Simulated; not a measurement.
**Ir(111) / 2 × (2 Rh(111), 2 Ir(111)) / Ir(111): do interface resistances add?**

Aim: resistance against the number of bilayers, first Ir(111) / 2 × (2 Rh(111), 2 Ir(111)) / Ir(111).

Method: plane-wave DFT, PBE, PAW files; ballistic transport by layer matching (Landauer), zero bias; PAW set soft_1, in the first sound run; inputs show where later runs differ.

## Step 1: The starting structure

The cell holds 15 atoms: 11 Ir and 4 Rh. Cell: a = 2.715 Å, b = 2.715 Å, c = 33.001 Å, α = 90.0°, β = 90.0°, γ = 120.0°. It derives from Ir and Rh. Regions: lead, 9 atoms (9 Ir); films, 6 atoms (4 Rh and 2 Ir). The structure is stacked along c, and the current runs across the ab planes.

## Step 2: With 2 films

The film is laid into the lead at the lead's in-plane lattice, and the cell closes on the lead's own image. The mesh across the current, 30×30, is finer than the density's, because channels open and close sharply across the zone. Energies from -1 to 1 eV in steps of 0.036 eV cover the slope of the Fermi function at 300 K, so the program can form a conductance.

input.yaml reads:

```yaml
crystal:
  lattice:
    - [2.7148657757, 0.0, 0.0]
    - [-1.3574328878, 2.3511427296, 0.0]
    - [0.0, 0.0, 33.0010558556]
  atoms:
    - { symbol: Ir, position: [0.0, 0.0, 0.0335849652] }
    - { symbol: Ir, position: [0.3333333333, 0.6666666667, 0.1007548955] }
    - { symbol: Ir, position: [0.6666666667, 0.3333333333, 0.1679248259] }
    - { symbol: Ir, position: [0.0, 0.0, 0.2350947562] }
    - { symbol: Rh, position: [0.3333333333, 0.6666666667, 0.3013210672] }
    - { symbol: Rh, position: [0.6666666667, 0.3333333333, 0.3666037587] }
    - { symbol: Ir, position: [0.0, 0.0, 0.4328300696] }
    - { symbol: Ir, position: [0.3333333333, 0.6666666667, 0.5] }
    - { symbol: Rh, position: [0.6666666667, 0.3333333333, 0.5662263109] }
    - { symbol: Rh, position: [0.0, 0.0, 0.6315090025] }
    - { symbol: Ir, position: [0.3333333333, 0.6666666667, 0.6977353134] }
    - { symbol: Ir, position: [0.6666666667, 0.3333333333, 0.7649052438] }
    - { symbol: Ir, position: [0.0, 0.0, 0.8320751741] }
    - { symbol: Ir, position: [0.3333333333, 0.6666666667, 0.8992451045] }
    - { symbol: Ir, position: [0.6666666667, 0.3333333333, 0.9664150348] }
kpoints:
  mp_grid: { grid: [16, 16, 1] }
hamiltonian:
  xc: pbe
  pseudopotentials: { kind: paw, paw: { folder: soft_1 } }
scf:
  occupations: { method: fermi_dirac, width: 0.1 }
output:
  transmission: { leads: [[0, 1]], kmesh: [30, 30], e_range: [-1.0, 1.0], de: 0.036 }
  write_potential: true
  write_density: true
  volumetric_format: npy
  elf: true
```

Command:

```
$ dft run input.yaml --threads 4 --pin off --max-ram 8192MiB --backend cpu --events-out ev --progress --plain --runs-dir out
```

Numbers of over 12 decimals in the logs are rounded to 6 here.

What it wrote:

```text
Engine: dft, aarch64-unknown-linux-gnu
Pseudopotentials: kind: paw
Pseudopotential: Ir, paw, valence charge 17, recommended cutoff 420 eV (normal), soft_1/Ir.paw
Pseudopotential: Rh, paw, valence charge 17, recommended cutoff 420 eV (normal), soft_1/Rh.paw
Functional definition: PBE
  parameter kappa = 0.804
  parameter beta = 0.066725
  exchange = pbe_x(kappa = kappa, mu = beta*pi^2/3)
  correlation = pbe_c(beta = beta)
Crystal: 15 atoms, lattice volume = 210.647 Å³
Basis set: ecut = 420 eV, 4149 PW (Γ)
Bands: 153, of which v1, the nominal top of the filled ones, is band 128 counted from 1 (127 counted from 0)
Symmetry: 12 space group operations
Space group: P-3m1 (ITA 164), of the structure as read, at distance tolerance 6.0e-5 Å
k-points: 30 of 256
Non-local potential: Ir, projectors of the file, l = 0: 3, l = 1: 2, l = 2: 2, l = 3: 1
Non-local potential: Rh, projectors of the file, l = 0: 3, l = 1: 2, l = 2: 2, l = 3: 1
PAW form: soft (Blöchl's): semilocal exchange-correlation on the pseudo side does not see the compensation charge
PAW one-centre angular grid: Ir, 590 points (default); XC on 64 Gauss nodes
PAW one-centre angular grid: Rh, 590 points (default); XC on 64 Gauss nodes
Initial density: superposition of atomic densities (chi_scale 0.1, normalization cell, long waves of neutral atoms (reshape's long-wave potential 5.37 eV rms, cloud 2.83 Å wide))
Initial wavefunctions: pseudopotential atomic-orbital guess
Functional: x = pbe(κ = 0.804, μ = 0.219515), c = pbe(β = 0.066725)
SCF iter   1: F=—  HF=-156925.085030 eV  |F-HF|=—  |Δ(HF+E_count)|=         —  Δρ=1.48e-1  dr2=4.38e2  ethr=3.10e-3  ⟨swp⟩=5.0  Hψ=14258  notcnv=0  defer=72
preconditioner: auto → Kerker (q_TF=auto, 2.817 Å⁻¹)  [metal: Δε(μ)=0.010 eV  Ē_g=7.011 eV  σ=0.100 eV  W_gap=0.03  n_scr=82 (ndim 8)  ℏωp=29.7 eV  f_vac=0.000  D(μ)=15.41/eV (n_scr^D=188)]
SCF iter   2: F=—  HF=-156919.021248 eV  |F-HF|=—  |Δ(HF+E_count)|=    6.06e0  Δρ=7.20e-2  dr2=1.17e2  ethr=3.10e-3  ⟨swp⟩=2.0  Hψ=8146  notcnv=0  defer=129
SCF iter   3: F=—  HF=-156917.149105 eV  |F-HF|=—  |Δ(HF+E_count)|=    1.87e0  Δρ=1.08e-2  dr2=6.30e-1  ethr=3.10e-3  ⟨swp⟩=2.1  Hψ=6538  notcnv=0  defer=129
SCF iter   4: F=—  HF=-156917.095298 eV  |F-HF|=—  |Δ(HF+E_count)|=   5.38e-2  Δρ=6.73e-3  dr2=1.27e0  ethr=2.47e-4  ⟨swp⟩=2.0  Hψ=8155  notcnv=0  defer=144
SCF iter   5: F=—  HF=-156917.078406 eV  |F-HF|=—  |Δ(HF+E_count)|=   1.69e-2  Δρ=1.31e-3  dr2=2.01e-2  ethr=2.47e-4  ⟨swp⟩=1.0  Hψ=4445  notcnv=0  defer=144
SCF iter   6: F=—  HF=-156917.077404 eV  |F-HF|=—  |Δ(HF+E_count)|=   1.00e-3  Δρ=4.19e-4  dr2=2.18e-3  ethr=7.88e-6  ⟨swp⟩=1.2  Hψ=4483  notcnv=0  defer=144
SCF iter   7: F=—  HF=-156917.077326 eV  |F-HF|=—  |Δ(HF+E_count)|=   7.81e-5  Δρ=6.23e-5  dr2=2.28e-5  ethr=8.54e-7  ⟨swp⟩=1.2  Hψ=4512  notcnv=0  defer=144
SCF iter   8: F=—  HF=-156917.077342 eV  |F-HF|=—  |Δ(HF+E_count)|=   1.62e-5  Δρ=2.65e-5  dr2=3.57e-6  ethr=8.94e-9  ⟨swp⟩=2.0  Hψ=6042  notcnv=0  defer=144
SCF iter   9: F=—  HF=-156917.077342 eV  |F-HF|=—  |Δ(HF+E_count)|=   1.49e-7  Δρ=4.60e-6  dr2=2.53e-7  ethr=1.40e-9  ⟨swp⟩=1.5  Hψ=4630  notcnv=0  defer=144
SCF iter  10: F=-156917.077342 eV  HF=-156917.077342 eV  |F-HF|=2.61e-8  |Δ(HF+E_count)|=   2.91e-9  Δρ=1.21e-6  dr2=2.75e-8  ethr=3.92e-11  ⟨swp⟩=8.0  Hψ=10745  notcnv=0
SCF 1 converged in 10 iterations: F = -156917.077342 eV  dr2 = 2.75e-8
  greatest PAW one-centre occupation: 1.000 electrons in one spin orbital (limit 2), on the Rh atom at site 8 (counted from 0), in its partial waves of l = 0
transmission: 537 of 5369 steps passed
transmission: 1074 of 5369 steps passed
[...]
transmission: 5369 of 5369 steps passed
SCF converged after 10 iterations
Free energy (F): -156917.077342 eV
Harris-Foulkes:  -156917.077342 eV  (|F-HF|=2.61e-8)
Internal energy: -156916.538279 eV  (E = F + TS)
E sigma→0 (E₀):  -156916.807811 eV
Entropy (-TS):   -0.539063 eV (-35.938 meV/atom)
Fermi energy:    24.890154 eV
--- Per-component energies (eV) ---
  E_band       = -1247.940328
  E_kinetic    = 8095.186679
  E_local      = -18049.382143  (includes V_loc(G=0)·N_el)
  E_nonlocal   = 3281.022698
  E_hartree    = 6754.360680
  E_xc         = -3344.195357
  E_vxc        = -3842.550756  (∫ρ·V_xc dr)
  E_paw        = -116329.941801  (= ΣΔE_a)
  E_vpaw       = -4240.945755  (= ΣTr[D̂ρ^β])
  E_aug_tail   = 0.004050  (compensation charges beyond the density's cutoff)
  E_ewald      = -37323.593085
  E_smearing   = -0.539063  (= −TS)
  E_closure    = -0.000000  (closes the sum)
  Σ components = -156917.077342   (vs F -156917.077342, Δ=0.00e0)
--- Band table (eV; the first three rows and the last of 30) ---
  k-point 0: bands = [... 124 lower, 23.6687, 23.6687, 23.7066, 23.7066, 23.7412, 23.7412, 23.8023, 23.8023, ... 21 higher]
  k-point 1: bands = [... 124 lower, 23.6102, 23.6115, 23.6882, 23.7722, 23.7740, 23.8150, 23.8534, 23.8574, ... 21 higher]
  k-point 2: bands = [... 124 lower, 23.1838, 23.1839, 23.4952, 23.5317, 23.7450, 23.8139, 23.9057, 23.9753, ... 21 higher]
  k-point 29: bands = [... 124 lower, 25.1128, 25.2431, 25.2851, 25.3039, 25.3361, 25.3761, 25.4124, 25.5063, ... 21 higher]
--- Transmission ---
  basis      : 55 plane waves across, 59 finite elements along
  points     : 91, standing for a mesh of 30 x 30
  filling    : by the input's occupations and mesh, since the crystals that have channels conduct as metals do. If one of these is a semiconductor, that mesh has misplaced its level
  energies   : 56 from -1.000000 to 0.980000 eV about the Fermi level, 0.036000 eV apart; the leads are filled to 0.000000 eV, and channels, transmission and decay are at 0.008000 eV
  crystal 0  : Ir1, at the sites [0, 1], period 2.2167 Å, over 19.95 Å; its Hamiltonian steps by up to 0.5 meV
    offset         : up to 0.0000 Å between an atom of the period and one for which it stands
    filled         : 6.1 meV under the level at which it is neutral
    channels       : 1.588889e0 a spin
    conductance    : 1.9280e15 S/m² at 300 K; may be off by some 0.0 % by where its bands' edges are placed, 6.1 % from the k-mesh, 0.1 % from the distance to neutral
    slowest decay  : 0.0508 /Å at (0.3333, 0.3333)
  junction   : crystal 0 to crystal 0, -0.70 to 30.09 Å
    transmission   : 1.357543e0 a spin
    conductance    : 1.6587e15 S/m² at 300 K (1.5568e15 on every other point, 1.6633e15 on every other energy)
    error estimate : 0.3 % from the energy spacing and 0.7 % from band edges of the leads and from resonances (wavevectors taken as independent; lower de), 4.6 % from the k-mesh, 0.2 % from the steps of its leads' Hamiltonians or their offsets (lay more layers), 0.2 % from the distance to neutral
    resistance     : 8.4219e-5 Ω µm² beyond half of each lead's own
```

The job ended after 2.5 min (4 threads of Arm Neoverse V2, shared host; peak memory 1.3 GiB; 8.1 min of CPU time).

Reading the cycles: dr2 is the Hartree energy of the density residual (eV), the measure of convergence; HF is the Harris–Foulkes estimate of the energy, which meets the free energy F at convergence.

Numbers from this step:

* free energy: -156917.0773 eV
* energy at zero smearing: -156916.8078 eV
* Fermi energy: 24.89 eV
* cell area: 6.383 Å²
* step of the lead's potential: 0.5 meV
* ballistic conductance of the lead: 1.93e15 S/m²
* estimated errors of the lead's conductance: 0, 6.1, 0.1 % (band edges, k-mesh, distance from neutral)
* lead conductance per cell: 1.588 G₀
* conductance of the junction: 1.66e15 S/m²
* junction conductance per cell: 1.366 G₀
* estimated errors of the junction's conductance: 0.3, 0.7, 4.6, 0.2, 0.2 % (energy step, band edges, k-mesh, leads' steps, distance from neutral)
* area resistance that the stack adds (contact term taken off, spin by spin): 0.08422 fΩ m²

Per spin. The transmission, zone mean by energy, zero at the Fermi level:

```tsv
energy (eV)	transmission, zone mean
-1.000	1.31
-0.892	1.31
-0.820	1.31
-0.712	1.33
-0.640	1.38
-0.532	1.42
-0.496	1.43
-0.424	1.36
-0.352	1.36
-0.244	1.39
-0.208	1.42
-0.136	1.41
-0.064	1.40
0.008	1.36
0.044	1.34
0.116	1.36
0.224	1.34
0.332	1.33
0.404	1.36
0.512	1.32
0.620	1.35
0.656	1.37
0.692	1.31
0.800	1.16
0.872	0.983
0.980	0.844
```

Per spin. The open channels, zone mean, lead by energy, zero at the Fermi level:

energy (eV), open channels, zone mean, lead and a bar from the least value:
```
   -1.000       1.55 ######
   -0.892       1.48 ##
   -0.820       1.44 
   -0.712       1.47 ##
   -0.640       1.54 #####
   -0.532       1.55 ######
   -0.424       1.46 #
   -0.352       1.46 #
   -0.244       1.51 ####
   -0.136       1.57 #######
   -0.064       1.61 #########
    0.008       1.59 ########
    0.044       1.58 #######
    0.116       1.66 ###########
    0.224       1.64 ###########
    0.332       1.67 ############
    0.404       1.75 ################
    0.512       1.85 #####################
    0.620       2.02 ##############################
    0.692       2.01 ##############################
    0.800       1.94 ##########################
    0.872       1.81 ###################
    0.980       1.54 #####
```

Transmission over k1 and k2. At 0.0080 eV from the Fermi level.

Values, 12 rows by 16 columns, each cell a mean:
```
1.45 1.33 1.50 1.10 1.00 1.00 1.36 1.36 1.61 1.09 0.72 0.72 0.94 0.93 0.61 0.91
1.23 1.54 1.74 1.44 1.41 1.44 1.17 1.62 1.64 1.50 1.14 0.80 1.05 0.79 0.92 0.83
0.99 1.02 1.34 1.87 1.84 1.74 1.73 1.83 1.92 1.32 1.13 0.99 0.95 0.97 1.03 0.94
0.98 1.00 1.65 1.57 1.78 1.76 1.72 1.75 1.79 1.70 1.46 1.39 0.99 0.95 0.51 0.74
1.23 1.34 1.28 1.60 1.72 1.72 1.72 1.72 1.71 1.72 1.72 1.50 1.25 1.36 1.18 0.95
1.60 1.42 1.69 1.90 1.81 1.75 1.71 1.61 1.54 1.70 1.74 1.80 1.85 1.76 1.32 1.71
1.41 1.15 1.57 1.52 1.68 1.76 1.72 1.72 1.62 1.69 1.73 1.74 1.80 1.67 1.43 1.39
1.06 0.55 1.19 1.04 1.37 1.48 1.72 1.74 1.73 1.72 1.73 1.74 1.73 1.27 1.43 1.15
0.97 0.79 0.94 0.96 0.99 1.35 1.35 1.82 1.82 1.74 1.73 1.79 1.83 1.42 1.41 1.00
0.96 0.93 0.89 0.87 0.95 0.98 1.23 1.62 1.92 1.65 1.35 1.38 1.77 1.82 1.28 1.16
1.06 0.52 0.98 1.00 0.93 0.54 1.17 1.33 1.54 1.31 1.47 1.53 1.13 1.49 1.48 1.37
1.57 0.88 1.06 0.96 0.96 0.88 0.97 1.60 1.67 1.26 1.20 0.99 0.99 1.17 1.20 1.67
```
Columns: k1 (b1) from -0.5 to 0.467; rows upwards: k2 (b2) from -0.5 to 0.467.

Open channels over k1 and k2. At 0.0080 eV from the Fermi level.

Ten even steps from '0' (0.00) to '9' (3.47), each cell a mean:
```
555253222222535555222222222225
444255422222554444220122222012
445595357777535955542224224222
224545555333555554522222202222
222445555555555554522222224222
222285555555555555573222223222
222282555555555555546522222012
422282555555555555554462224112
345555555555555555555555555233
544545555555555555555555455255
555395555555555555555555559255
555255455555555555555555555534
444255455555555555555555554554
522253337355555555555555538333
220022222644555555555555528222
222122222256555555555555548222
222252222223555555555555555322
222221222222545555544455554542
422241242224555953566675359554
320032232003333455533333456333
542122222212255544522222245255
554242222224255554342222225255
```
Columns: k1 (b1) from -0.5 to 0.467; rows upwards: k2 (b2) from -0.5 to 0.467.

Valence density in the ca plane at fractional y = 0.000, with atoms of Ir and Rh within 0.2 Å of it. It is the smooth field of the valence electrons, not physical close to the nuclei.

Ten even steps from '0' (0.2 e/Å³) to '9' (9.5 e/Å³), each cell a mean:
```
88510000000000000268720000000000000269720000
44200000000000000134310000000000000034310000
01000001000001000001000000000001000001000001
00000011100011100000000011100011100000000011
00000011000011100000000001000001000000000001
22100000000000000012100000000000000012200000
67410000000000000157510000000000000157520000
99610000000000000279830000000000000279830000
```
Columns run along c (16.0 Å, from fractional 0.03 to 0.51 of the cell), rows up along a (2.7 Å). Atoms in or near the plane, at fractional coordinates: Ir at (0.03, 0.00), Ir at (0.24, 0.00), Ir at (0.43, 0.00).

Electrostatic potential energy in the ca plane at fractional y = 0.000, with atoms of Ir and Rh within 0.2 Å of it. With pseudopotentials it is smooth inside the atoms' cores, unlike the true potential.

Ten even steps from '0' (-49 eV) to '9' (27 eV), each cell a mean:
```
00169999999999998400048999999999998510048999
22489988999988899732369998999998999742369998
77899876799876799977799987799976799977799976
99999855689865689999999865689865689999999865
88999865789865789988899976789976799988899975
44689987899987899854589988899988899854579987
00279999999999999510158999999999999620158999
00159999999999998400038999999999998400038999
```
Columns run along c (16.0 Å, from fractional 0.03 to 0.51 of the cell; values clipped at the 3rd and 97th percentile), rows up along a (2.7 Å). Atoms in or near the plane, at fractional coordinates: Ir at (0.03, 0.00), Ir at (0.24, 0.00), Ir at (0.43, 0.00).

ELF in the ca plane at fractional y = 0.000, with atoms of Ir and Rh within 0.2 Å of it. It is the smooth field of the valence electrons, not physical close to the nuclei.

Ten even steps from '0' (0.15) to '9' (0.57), each cell a mean:
```
98952333210123332798973321110111233698973333
99743323222233233589853211111111123489853323
44333345333345433345432134312134312345433345
44332476434357632334431256422246621334332357
33333366434346533333332145412135412233323356
77533234322233333467643212211122223367643333
99943333211123333699963311111111133699963333
87952333200123332796873322110112233796873333
```
Columns run along c (16.0 Å, from fractional 0.03 to 0.51 of the cell), rows up along a (2.7 Å). Atoms in or near the plane, at fractional coordinates: Ir at (0.03, 0.00), Ir at (0.24, 0.00), Ir at (0.43, 0.00).

The lead's potential steps by 0.5 meV from period to period, small in itself. The program estimates the junction's conductance to 4.6 % from the k-mesh, 0.2 % from the leads' distance from neutral and 0.2 % from their steps.

By hand: 1/G − 1/G_lead = 1/1.659 − 1/1.928 = 0.0842 fΩ m² with G in 10¹⁵ S/m².

## Step 3: With 3 films, bilayers 3

The stack now holds 3 films; the k-mesh follows the cell, and the energies span -0.27 to 0.27 eV.

System of this step: Ir(111) / 3 × (2 Rh(111), 2 Ir(111)) / Ir(111). The cell holds 18 atoms: 12 Ir and 6 Rh. Cell: a = 2.715 Å, b = 2.715 Å, c = 39.527 Å, α = 90.0°, β = 90.0°, γ = 120.0°. It derives from Ir and Rh. Regions: lead, 8 atoms (8 Ir); films, 10 atoms (6 Rh and 4 Ir). The structure is stacked along c, and the current runs across the ab planes.

input.yaml reads:

```yaml
crystal:
  lattice:
    - [2.7148657757, 0.0, 0.0]
    - [-1.3574328878, 2.3511427296, 0.0]
    - [0.0, 0.0, 39.5265299776]
  atoms:
    - { symbol: Ir, position: [0.0, 0.0, 0.0280403899] }
    - { symbol: Ir, position: [0.3333333333, 0.6666666667, 0.0841211697] }
    - { symbol: Ir, position: [0.6666666667, 0.3333333333, 0.1402019495] }
    - { symbol: Ir, position: [0.0, 0.0, 0.1962827293] }
    - { symbol: Rh, position: [0.3333333333, 0.6666666667, 0.2515756727] }
    - { symbol: Rh, position: [0.6666666667, 0.3333333333, 0.3060807798] }
    - { symbol: Ir, position: [0.0, 0.0, 0.3613737232] }
    - { symbol: Ir, position: [0.3333333333, 0.6666666667, 0.417454503] }
    - { symbol: Rh, position: [0.6666666667, 0.3333333333, 0.4727474465] }
    - { symbol: Rh, position: [0.0, 0.0, 0.5272525535] }
    - { symbol: Ir, position: [0.3333333333, 0.6666666667, 0.582545497] }
    - { symbol: Ir, position: [0.6666666667, 0.3333333333, 0.6386262768] }
    - { symbol: Rh, position: [0.0, 0.0, 0.6939192202] }
    - { symbol: Rh, position: [0.3333333333, 0.6666666667, 0.7484243273] }
    - { symbol: Ir, position: [0.6666666667, 0.3333333333, 0.8037172707] }
    - { symbol: Ir, position: [0.0, 0.0, 0.8597980505] }
    - { symbol: Ir, position: [0.3333333333, 0.6666666667, 0.9158788303] }
    - { symbol: Ir, position: [0.6666666667, 0.3333333333, 0.9719596101] }
kpoints:
  mp_grid: { grid: [16, 16, 1] }
hamiltonian:
  xc: pbe
  pseudopotentials: { kind: paw, paw: { folder: soft_1 } }
scf:
  occupations: { method: fermi_dirac, width: 0.1 }
output:
  transmission:
    leads: [[0, 1]]
    kmesh: [30, 30]
    e_range: [-0.27, 0.27]
    de: 0.036
  write_potential: true
  write_density: true
  volumetric_format: npy
```

What it wrote:

```text
[...]
Crystal: 18 atoms, lattice volume = 252.299 Å³
Basis set: ecut = 420 eV, 4975 PW (Γ)
Bands: 184, of which v1, the nominal top of the filled ones, is band 153 counted from 1 (152 counted from 0)
Symmetry: 12 space group operations
[...]
k-points: 30 of 256
[...]
--- Transmission ---
  basis      : 55 plane waves across, 71 finite elements along
  points     : 91, standing for a mesh of 30 x 30
[...]
filled         : 5.2 meV under the level at which it is neutral
    channels       : 1.575556e0 a spin
[...]
slowest decay  : 0.0377 /Å at (0.3333, 0.3333)
  junction   : crystal 0 to crystal 0, 0.70 to 38.01 Å
    transmission   : 1.283386e0 a spin
[...]
resistance     : 1.1831e-4 Ω µm² beyond half of each lead's own
[key lines of the parts left out:]
SCF converged after 10 iterations
Free energy (F): -181659.867692 eV
Fermi energy:    24.666943 eV
```

The job ended after 89 s (4 threads; peak memory 1.7 GiB).

Numbers from this step:

| Quantity | Value |
| --- | --- |
| free energy | -181659.8677 eV |
| energy at zero smearing | -181659.5401 eV |
| Fermi energy | 24.67 eV |
| step of the lead's potential | 3.2 meV |
| estimated errors of the lead's conductance | 0, 6.1, 0 % (band edges, k-mesh, distance from neutral) |
| conductance of the junction | 1.57e15 S/m² |
| junction conductance per cell | 1.293 G₀ |
| estimated errors of the junction's conductance | 0.1, 0.1, 4.6, 2, 0.2 % (energy step, band edges, k-mesh, leads' steps, distance from neutral) |
| area resistance that the stack adds (contact term taken off, spin by spin) | 0.1183 fΩ m² |

Per spin. Transmission, zone mean against energy, zero at the Fermi level:

```tsv
energy (eV)	transmission, zone mean
-0.270	1.34
-0.234	1.36
-0.198	1.38
-0.162	1.37
-0.126	1.35
-0.090	1.34
-0.054	1.33
-0.018	1.30
0.018	1.28
0.054	1.26
0.090	1.26
0.126	1.28
0.162	1.25
0.198	1.26
0.234	1.27
0.270	1.31
```

The conductance of the junction is 1.6e15 S/m², 5.4 % under the 1.7e15 S/m² of the last finished run, no more than the error estimates, leads' steps apart, of 4.6 and 4.6 % together.

(Continued in part 2 of 2.)

[Logs are printed without paths, hosts, clocks, repeated set-up lines and the standing remarks that a program may print on its own settings, such as how far it seeks lower states.]

[Hosts, paths, dates, database ids (printed as entryN), source tags and the programs' standing remarks are cut or masked in the printed files.]
